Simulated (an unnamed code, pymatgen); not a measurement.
**What does YSCl look like in a diffractometer?**

Space group R-3m (no. 166), a = 4.3930 Å, c = 29.8317 Å.

| site | atom | x | y | z |
| --- | --- | --- | --- | --- |
| 6c | Y | 0 | 0 | 0.7722 |
| 6c | Cl | 2/3 | 1/3 | 0.9455 |
| 6c | S | 0 | 0 | 0.8669 |

The structure is made up (other elements in a known structure type) and was relaxed with DFT (PBE) in that symmetry; it need not be stable.

Give the powder pattern for neutrons of λ = 1.5402 Å, 2θ from 10° to 60° (lines of intensity 0.1 or more; isotropic B of 0.32 Å² (Y), 0.39 Å² (Cl) and 0.53 Å² (S)).

```
2θ (°)   d (Å)      I     hkl
17.821  4.9720   31.8     006
23.549  3.7739   13.2     101
24.116  3.6864   26.2     012
26.269  3.3890   16.0     104
26.869  3.3146    0.3     009
27.782  3.2078   79.9     015
31.489  2.8381   14.3     107
33.618  2.6631   66.7     018
36.092  2.4860    7.6  0 0 12
38.301  2.3475    4.9  1 0 10
40.819  2.2083   32.9  0 1 11
41.049  2.1965  100.0     110
42.084  2.1448    0.1     113
45.076  2.0092   32.2     116
46.147  1.9650   53.6  1 0 13
47.866  1.8984    3.5     021
48.174  1.8869    7.1     202
48.942  1.8591    2.7  0 1 14
49.392  1.8432    4.8     024
49.745  1.8310    0.5     119
50.291  1.8123   26.4     205
52.635  1.7370    5.6     027
54.062  1.6945   27.9     208
55.377  1.6573    8.8  0 0 18
55.790  1.6460   20.6  1 1 12
57.390  1.6039    2.4  0 2 10
57.800  1.5935    1.0  0 1 17
59.274  1.5573   17.0  2 0 11
```

The strongest lines are 110 at 41.05°, 015 at 27.78° and 018 at 33.62°. These are simulated lines (pymatgen; kinematic powder neutron diffraction, constant wavelength, bound coherent scattering lengths of natural elements, Lorentz factor 1/(sin² θ cos θ), nuclear scattering alone). In this Laue class inequivalent planes fall at the same angle; a line is named by one strong member, which may differ between radiations.

Intensity goes as |F|² × multiplicity × Lorentz factor, with F = Σ b exp(−B s²) × Σ exp 2πi(hx + ky + lz) over the elements, s = sin θ/λ (b in fm):

| hkl | s (Å⁻¹) | Y: b·T × phase sum | Cl: b·T × phase sum | S: b·T × phase sum | abs F | m | L | I |
| --- | --- | --- | --- | --- | --- | --- | --- | --- |
| 110 | 0.228 | 7.62 × (6.00) | 9.39 × (6.00) | 2.77 × (6.00) | 118.7 | 6 | 8.7 | 100.0 |
| 107 | 0.176 | 7.67 × (-4.97) | 9.46 × (-1.31) | 2.80 × (5.45) | 35.3 | 6 | 14.1 | 14.3 |
| 116 | 0.249 | 7.60 × (-4.02) | 9.35 × (-2.80) | 2.76 × (1.80) | 51.7 | 12 | 7.4 | 32.2 |

For 110, |F| is 100 % of what all atoms in phase would give; for 107 it is 29 %.

Wall times of the underlying runs (YSCl), all on 4 threads of Arm Neoverse N1, shared host:

| program | run | level | atoms | k-mesh | cutoff | wall time |
| --- | --- | --- | --- | --- | --- | --- |
| pymatgen | neutron powder pattern | – | – | – | – | 2.4 s |
| unnamed code | cell relaxation | PBE | 6 | 7×7×7 | 420 eV | 1.7 min |

[Logs are printed without paths, hosts, clocks, repeated set-up lines and the standing remarks that a program may print on its own settings, such as how far it seeks lower states.]

[A formula made up here can match a known compound.]
